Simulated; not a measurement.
# What RbPt (built on the sites of a database entry of LiPt) distorts into, part 2 of 2

Which phase does RbPt (built on the sites of a database entry of LiPt) fall into along its unstable mode, and how much energy does it gain?

DFT PBEsol, scalar-relativistic, plane waves, PAW.

So far, highest frequency on the path or at a solved wavevector (cm⁻¹): step 2 (phonons on a q mesh) 208. Also lowest frequency on the path (cm⁻¹): step 2 -67.4.

The structure was built from a prototype and need not be the compound's stable phase.

## 5. Energy along the mode, all amplitudes (two of the runs are shown above)

An imaginary frequency means negative curvature, so the energy should fall and then rise again as anharmonic terms take over.

This step gave:

- depth at the lowest point sampled: 51.34 meV/atom
- largest atomic shift at that point: 0.45 Å

Table of energy from the parent by largest atomic shift:

```
largest atomic shift (Å)  energy from the parent (meV/atom)
                   0.000                                  0
                   0.040                             -0.531
                   0.080                              -2.13
                   0.140                              -6.60
                   0.220                              -16.5
                   0.320                              -33.6
                   0.450                              -51.3
                   0.600                              -32.7
```

Displacement at unit largest shift by atom:

```
atom  x (Å)  y (Å)  z (Å)  size
 Rb1   0.00   0.00   1.00  1.00
 Rb2   0.00   0.00  -1.00  1.00
 Rb3   0.00   0.00  -0.50  0.50
 Rb4   0.00   0.00   0.50  0.50
 Rb5   0.00   0.00  -0.50  0.50
 Rb6   0.00   0.00   0.50  0.50
 Pt7   0.51  -0.30   0.00  0.59
 Pt8  -0.51   0.30   0.00  0.59
 Pt9   0.00   0.59   0.00  0.59
Pt10   0.00  -0.59   0.00  0.59
Pt11  -0.51  -0.30   0.00  0.59
Pt12   0.51   0.30   0.00  0.59
```

The lowest of the steps tried is at 0.45 Å, 51.3 meV/atom below the parent; the bottom of the well need not coincide with a step.

## 6. Relaxation from the frozen mode

Starting from the lowest point found, all atoms and the cell are let go, so that strain and other modes of the same symmetry can join in.

The input, input.yaml:

```yaml
crystal:
  lattice:
    - [4.5622738167, 2.6340300163, 0.0]
    - [-1.0e-10, 5.2680600324, 0.0]
    - [0.0, 0.0, 10.8522046204]
  atoms:
    - { symbol: Rb, position: [0.6666666667, 0.6666666667, 0.2914662288] }
    - { symbol: Rb, position: [0.6666666667, 0.6666666667, 0.7085337712] }
    - { symbol: Rb, position: [0.0, 0.0, 0.2292682594] }
    - { symbol: Rb, position: [0.0, 0.0, 0.7707317406] }
    - { symbol: Rb, position: [0.3333333333, 0.3333333333, 0.229267016] }
    - { symbol: Rb, position: [0.3333333333, 0.3333333333, 0.770732984] }
    - { symbol: Pt, position: [0.3840281276, 0.9493078704, 0.0] }
    - { symbol: Pt, position: [0.2826385391, 1.0506921296, 0.5] }
    - { symbol: Pt, position: [0.6666660023, 0.3840282888, 0.0] }
    - { symbol: Pt, position: [0.6666673311, 0.2826383779, 0.5] }
    - { symbol: Pt, position: [-0.0506941299, 0.6666656798, 0.0] }
    - { symbol: Pt, position: [0.0506941299, 0.6666676535, 0.5] }
kpoints:
  mp_grid: { grid: [9, 9, 4] }
hamiltonian:
  xc: pbesol
scf:
  occupations: { method: methfessel_paxton, width: 0.2 }
output:
  forces: true
  stress: true
  eigenvalues: true
relax:
  adjacent_minimum: "off"
  f_tol: 0.002
  max_steps: 120
  cell: { stress_tol: 0.03 }
```

Run with:

```bash
$ dft run input.yaml --threads 8 --pin off --max-ram 14336MiB --backend cpu --events-out ev --progress --plain --runs-dir out
```

Numbers of over 12 decimals in the logs are rounded to 6 here.

Output:

```text
[...]
Crystal: 12 atoms, lattice volume = 260.825 Å³
Basis set: ecut = 420 eV, 5107 PW (Γ), exchange–correlation on 72×72×150 points (8 copies of the dense FFT grid, shifted against one another)
Bands: 98, of which v1, the nominal top of the filled ones, is band 81 counted from 1 (80 counted from 0)
Symmetry: 12 space group operations
[...]
k-points: 36 of 324 (time reversal used)
[...]
SCF iter   1: F=—  HF=-93599.328861 eV  |F-HF|=—  |Δ(HF+E_count)|=         —  Δρ=9.44e-3  dr2=6.68e-1  ethr=1.77e-3  ⟨swp⟩=7.8  Hψ=14637  notcnv=0
[...]
SCF iter  10: F=-93599.275979 eV  HF=-93599.275979 eV  |F-HF|=6.04e-9  |Δ(HF+E_count)|=   4.78e-8  S|Δr|=    0.00e0  Δρ=1.37e-6  dr2=1.11e-8  ethr=6.17e-11  ⟨swp⟩=9.9  Hψ=14809  notcnv=0
SCF 1 converged in 10 iterations: F = -93599.275979 eV  dr2 = 1.11e-8
[...]
relax step   1: F+E_penalty+E_count = -93599.27597934 eV  Δ(F+E_penalty+E_count) = +0.000e0 eV  max|allowed force component| = 1.234e0 eV/Å  Δτ_max = 0.0000 Å  P = +3.748 GPa  Ω = 260.825 Å³  (10 SCF iters, dr2 threshold 1.00e-7 eV, accepted)
Crystal: 12 atoms, lattice volume = 273.909 Å³
Basis set: ecut = 420 eV, 5287 PW (Γ), exchange–correlation on 72×72×150 points (8 copies of the dense FFT grid, shifted against one another)
[...]
iter 1 solved again at ethr=5.62e-4 eV; its pass at ethr=3.10e-3 eV (dr2=9.11e-1 eV) is discarded
[...]
SCF iter   9: F=-93600.388337 eV  HF=-93600.388338 eV  |F-HF|=5.16e-7  |Δ(HF+E_count)|=   3.00e-7  S|Δr|=    0.00e0  Δρ=6.05e-6  dr2=5.67e-7  ethr=7.41e-10  ⟨swp⟩=7.0  Hψ=14290  notcnv=0
SCF 2 converged in 9 iterations: F = -93600.388337 eV  dr2 = 5.67e-7
[...]
relax step   2: F+E_penalty+E_count = -93600.38833749 eV  Δ(F+E_penalty+E_count) = -1.112e0 eV  max|allowed force component| = 1.243e0 eV/Å  Δτ_max = 0.1998 Å  P = +0.253 GPa  Ω = 273.909 Å³  energy of the carried Pulay correction = -1.698e-3 eV  (9 SCF iters, dr2 threshold 1.20e-6 eV, accepted)
Crystal: 12 atoms, lattice volume = 277.989 Å³
Basis set: ecut = 420 eV, 5431 PW (Γ), exchange–correlation on 72×72×150 points (8 copies of the dense FFT grid, shifted against one another)
[...]
SCF iter   9: F=-93601.153728 eV  HF=-93601.153728 eV  |F-HF|=2.20e-7  |Δ(HF+E_count)|=   3.24e-7  S|Δr|=    0.00e0  Δρ=5.48e-6  dr2=2.83e-7  ethr=7.41e-10  ⟨swp⟩=6.5  Hψ=14160  notcnv=0
SCF 3 converged in 9 iterations: F = -93601.153728 eV  dr2 = 2.83e-7
relax step   3: F+E_penalty+E_count = -93601.15372787 eV  Δ(F+E_penalty+E_count) = -7.654e-1 eV  max|allowed force component| = 7.790e-1 eV/Å  Δτ_max = 0.1950 Å  P = +0.075 GPa  Ω = 277.989 Å³  energy of the carried Pulay correction = -2.211e-3 eV  (9 SCF iters, dr2 threshold 1.20e-6 eV, accepted)
[...]
relax step   4: F+E_penalty+E_count = -93601.64323678 eV  Δ(F+E_penalty+E_count) = -4.895e-1 eV  max|allowed force component| = 4.901e-1 eV/Å  Δτ_max = 0.1952 Å  P = -0.159 GPa  Ω = 283.025 Å³  energy of the carried Pulay correction = -2.833e-3 eV  (9 SCF iters, dr2 threshold 1.20e-6 eV, accepted)
[...]
relax step   5: F+E_penalty+E_count = -93601.76512141 eV  Δ(F+E_penalty+E_count) = -1.219e-1 eV  max|allowed force component| = 9.197e-2 eV/Å  Δτ_max = 0.1281 Å  P = +0.331 GPa  Ω = 286.157 Å³  energy of the carried Pulay correction = -3.214e-3 eV  (8 SCF iters, dr2 threshold 1.20e-6 eV, accepted)
[...]
relax step   6: F+E_penalty+E_count = -93601.76990868 eV  Δ(F+E_penalty+E_count) = -4.787e-3 eV  max|allowed force component| = 3.240e-2 eV/Å  Δτ_max = 0.0383 Å  P = +0.003 GPa  Ω = 288.335 Å³  energy of the carried Pulay correction = -3.477e-3 eV  (8 SCF iters, dr2 threshold 5.29e-7 eV, accepted)
[...]
relax step   7: F+E_penalty+E_count = -93601.77075629 eV  Δ(F+E_penalty+E_count) = -8.476e-4 eV  max|allowed force component| = 4.622e-3 eV/Å  Δτ_max = 0.0089 Å  P = -0.012 GPa  Ω = 288.452 Å³  energy of the carried Pulay correction = -3.491e-3 eV  (8 SCF iters, dr2 threshold 6.56e-8 eV, accepted)
[...]
relax step   8: F+E_penalty+E_count = -93601.77076805 eV  Δ(F+E_penalty+E_count) = -1.176e-5 eV  max|allowed force component| = 6.881e-4 eV/Å  Δτ_max = 0.0003 Å  P = +0.003 GPa  Ω = 288.392 Å³  energy of the carried Pulay correction = -3.484e-3 eV  (7 SCF iters, dr2 threshold 1.34e-9 eV, accepted)
Basis set: ecut = 420 eV, 5599 PW (Γ), exchange–correlation on 80×80×160 points (8 copies of the dense FFT grid, shifted against one another)
[...]
SCF iter   1: F=—  HF=-93601.773385 eV  |F-HF|=—  |Δ(HF+E_count)|=         —  Δρ=1.48e-4  dr2=6.02e-6  ethr=3.35e-6  ⟨swp⟩=3.0  Hψ=23237  notcnv=0
eigensolver tolerance schedule: the retry pair's looser diagonalisation over-reported the residual by 899.28 of it (diagonalisation noise at 34.97 of the residual, at the tolerance the schedule requests for it); recorded, not acted on — ethr = c·dr2/N_el stays at c = 1.0e-1
[...]
SCF iter   2: F=—  HF=-93601.773828 eV  |F-HF|=—  |Δ(HF+E_count)|=   4.43e-4  S|Δr|=    0.00e0  Δρ=7.49e-5  dr2=1.45e-6  ethr=3.72e-9  ⟨swp⟩=2.6  Hψ=6668  notcnv=0
[...]
SCF iter   7: F=-93601.773857 eV  HF=-93601.773857 eV  |F-HF|=0.00e0  |Δ(HF+E_count)|=    0.00e0  S|Δr|=    0.00e0  Δρ=3.07e-8  dr2=1.22e-11  ethr=1.00e-12  ⟨swp⟩=4.7  Hψ=12057  notcnv=0
SCF 9 converged in 7 iterations: F = -93601.773857 eV  dr2 = 1.22e-11
relax step   9: F+E_penalty+E_count = -93601.77385665 eV  Δ(F+E_penalty+E_count) = -3.089e-3 eV  max|allowed force component| = 1.280e-3 eV/Å  Δτ_max = 0.0000 Å  P = +0.001 GPa  Ω = 288.392 Å³  stress off target by 4.06e-3 GPa  SCF on the basis re-selected at this cell (its energy is not comparable with the rows above)  (7 SCF iters)
basis re-selected at this cell: Δ(F+E_penalty+E_count) = -3.089e-3 eV, ΔP = -0.002 GPa vs the last step (what re-selecting the basis moved, of the pressure what is left beyond the Pulay correction that the steps carried, after the strain that the cell walked since its last selection, with what the two solves' SCF thresholds leave and, on support functions, any second-order correction that the steps lacked; it is no measure of the basis error at this ecutwfc). The dense FFT grid was sized anew with the basis: this SCF ran on 40×40×80 points, the steps before it on 36×36×75, so part of this shift can come from that change (see relax.cell in the input reference). [rest of the remark cut]
SCF converged after 7 iterations
[...]
Free energy (F): -93601.773857 eV
[...]
Internal energy: -93601.760094 eV  (E = F + TS)
E sigma→0 (E₀):  -93601.770416 eV
Entropy (-TS):   -0.013762 eV (-1.147 meV/atom)
Fermi energy:    12.207446 eV
[...]
--- Forces (eV/Å), atoms counted from 1 ---
  atom   1  Rb     0.00000000     0.00000000    -0.00061553
  atom   2  Rb     0.00000000     0.00000000     0.00061553
  atom   3  Rb    -0.00000000    -0.00000000     0.00035228
  atom   4  Rb    -0.00000000    -0.00000000    -0.00035228
  atom   5  Rb     0.00000000     0.00000000     0.00035228
  atom   6  Rb     0.00000000     0.00000000    -0.00035228
  atom   7  Pt     0.00110858    -0.00064004    -0.00000000
  atom   8  Pt    -0.00006784     0.00003917     0.00000000
  atom   9  Pt    -0.00000000     0.00128008     0.00000000
  atom  10  Pt     0.00000000    -0.00007834     0.00000000
  atom  11  Pt    -0.00110858    -0.00064004     0.00000000
  atom  12  Pt     0.00006784     0.00003917     0.00000000
  max |Σ_I F_I| component: 3.61e-17 eV/Å
--- Stress (GPa, compression-positive) ---
       -0.000449       0.000000       0.000000
        0.000000      -0.000449       0.000000
        0.000000       0.000000       0.004063
  P = ⅓ Tr σ = 0.0011 GPa (0.011 kbar)
--- Band table (eV; the first three rows and the last of 36) ---
  k-point 0: bands = [... 77 lower, 11.4341, 11.8722, 11.8722, 13.5955, 13.7253, 13.9059, 14.2849, 14.2849, ... 13 higher]
  k-point 1: bands = [... 77 lower, 11.7209, 11.8721, 11.8721, 13.3044, 13.5955, 13.9130, 14.0568, 14.0568, ... 13 higher]
  k-point 2: bands = [... 77 lower, 11.8719, 11.8719, 12.4793, 12.5279, 13.5955, 13.9180, 13.9180, 13.9202, ... 13 higher]
  k-point 35: bands = [... 77 lower, 11.0357, 11.0915, 11.4023, 11.6558, 11.6558, 12.2245, 12.7111, 13.4049, ... 13 higher]
--- Relaxed structure (8 steps of the walk, 8 accepted, 1 SCFs on fresh bases) ---
  F+E_penalty+E_count = -93601.77385665 eV   max|allowed force component| = 1.280e-3 eV/Å   (the final SCF, on the basis selected at the relaxed cell)
  cell:  # Å, volume = 288.3925 Å³
    - [4.716891, 2.723298, 0.0]
    - [-1.1138634096332258e-10, 5.446596, 0.0]
    - [0.0, 0.0, 11.225429]
  atoms:
    - { symbol: Rb, position: [0.666667, 0.666667, 0.342620] }
    - { symbol: Rb, position: [0.666667, 0.666667, 0.657380] }
    - { symbol: Rb, position: [-1.0938069909787232e-17, -5.439912409050319e-19, 0.221060] }
[...]
- { symbol: Rb, position: [0.333333, 0.333333, 0.221060] }
    - { symbol: Rb, position: [0.333333, 0.333333, 0.778940] }
    - { symbol: Pt, position: [0.383417, 0.949917, 1.0656657866033169e-19] }
    - { symbol: Pt, position: [0.166745, 1.166589, 0.500000] }
    - { symbol: Pt, position: [0.666667, 0.383417, 1.0656657866033169e-19] }
    - { symbol: Pt, position: [0.666667, 0.166745, 0.500000] }
    - { symbol: Pt, position: [-0.050083, 0.666667, 1.0656657866033169e-19] }
    - { symbol: Pt, position: [0.166589, 0.666667, 0.500000] }
```

It took 51 s on 8 threads of Intel Xeon 6975P-C (Granite Rapids), shared host; peak memory 1.9 GiB.

The steps of the relaxation:

```
step  energy less that of the first step (eV)  largest force component (eV/Å)  pressure (GPa)  volume (Å³)
   1                                   0.0000                          1.2342            3.75       260.83
   2                                  -1.1124                          1.2430            0.25       273.91
   3                                  -1.8777                          0.7790            0.07       277.99
   4                                  -2.3673                          0.4901           -0.16       283.02
   5                                  -2.4891                          0.0920            0.33       286.16
   6                                  -2.4939                          0.0324            0.00       288.34
   7                                  -2.4948                          0.0046           -0.01       288.45
   8                                  -2.4948                          0.0007            0.00       288.39
  9*                                  -2.4979                          0.0013            0.00       288.39
```

Relaxation steps marked * repeat the geometry before them on a plane-wave basis chosen anew for their cell, so energy and pressure can jump there.

Forces are held to the 12 operations that the run works with; a distortion that breaks them can't arise in this run.

```
conventional cell, symmetrised  before   after   change
                         a (Å)   5.268   5.447   +3.4 %
                         b (Å)   5.268   5.447   +3.4 %
                         c (Å)  10.852  11.225   +3.4 %
              volume (Å³/atom)   21.74   24.03  +10.6 %
```

The atoms that moved most (Å, as changes of fractional coordinates times the final cell):

```
atom      dx      dy      dz  length
 Pt8  -0.547   0.316   0.000   0.631
Pt10   0.000  -0.631   0.000   0.631
Pt12   0.547   0.316   0.000   0.631
 Rb2   0.000   0.000  -0.574   0.574
 Rb1   0.000   0.000   0.574   0.574
 Rb4   0.000   0.000   0.092   0.092
 Rb3   0.000   0.000  -0.092   0.092
 Rb6   0.000   0.000   0.092   0.092
```

The relaxed structure:

```
Rb Pt
1.0
     4.71689    2.72330    0.00000
     0.00000    5.44660    0.00000
     0.00000    0.00000   11.22543
Rb Pt
6 6
Direct
  0.66667 0.66667 0.34262
  0.66667 0.66667 0.65738
  0.00000 0.00000 0.22106
  0.00000 0.00000 0.77894
  0.33333 0.33333 0.22106
  0.33333 0.33333 0.77894
  0.38342 0.94992 0.00000
  0.16674 0.16659 0.50000
  0.66667 0.38342 0.00000
  0.66667 0.16674 0.50000
  0.94992 0.66667 0.00000
  0.16659 0.66667 0.50000
```

Numbers from this step:

| Quantity | Value |
| --- | --- |
| pressure | 0.001055 GPa |
| volume per atom | 24.03 Å³ |

The distorted start has space group P-62m; the relaxation ends in P-62m.

## 7. Outcome

| Property | Result |
| --- | --- |
| unstable mode of the parent | q = (0.333, 0.333, -0.5), 67i cm⁻¹ |
| depth at the lowest point sampled | 51.3 meV/atom |
| largest atomic shift at that point | 0.45 Å |
| space group reached (within 0.01 Å) | P-62m |
| energy gained over the parent (first relaxation, on the mesh of the frozen mode) | 259 meV/atom |
| volume per atom, phase reached | 24.0 Å³ |

**Reading.** Along this mode the structure falls into P-62m, 259 meV/atom below the parent. At the parent's cell the well is 51.34 meV/atom deep on the steps tried, with its lowest point at a shift of 0.45 Å. Relaxing atoms and cell changes the gain by +207.80 meV/atom against the lowest step (energies at zero smearing). Most of the total comes from this relaxation. The modes of the phase reached were not computed on this path. Of the 2 patterns followed to their end from this parent, this one reaches the lowest energy. Each path keeps the symmetry of its pattern, so a lower phase may lie along a pattern not tried. With no gap, or one that is small against the smearing, the frequencies hang on the k mesh and the smearing, most of all near Kohn anomalies. The phonon runs are without spin polarisation, although the cell has an odd electron count. The volume moved by more than a tenth on the k mesh of the start, so the energy gain is rough. Spin-orbit coupling is left out, which can matter for the heavy elements here. A phonon run warned that its eigensolver left some bands unconverged in a pass. The starting cell was built on a prototype and not taken from a measurement, so the phase need not exist.

[Logs are printed without paths, hosts, clocks, repeated set-up lines and the standing remarks that a program may print on its own settings, such as how far it seeks lower states.]

[Hosts, paths, dates, database ids (printed as entryN), source tags and the programs' standing remarks are cut or masked in the printed files.]
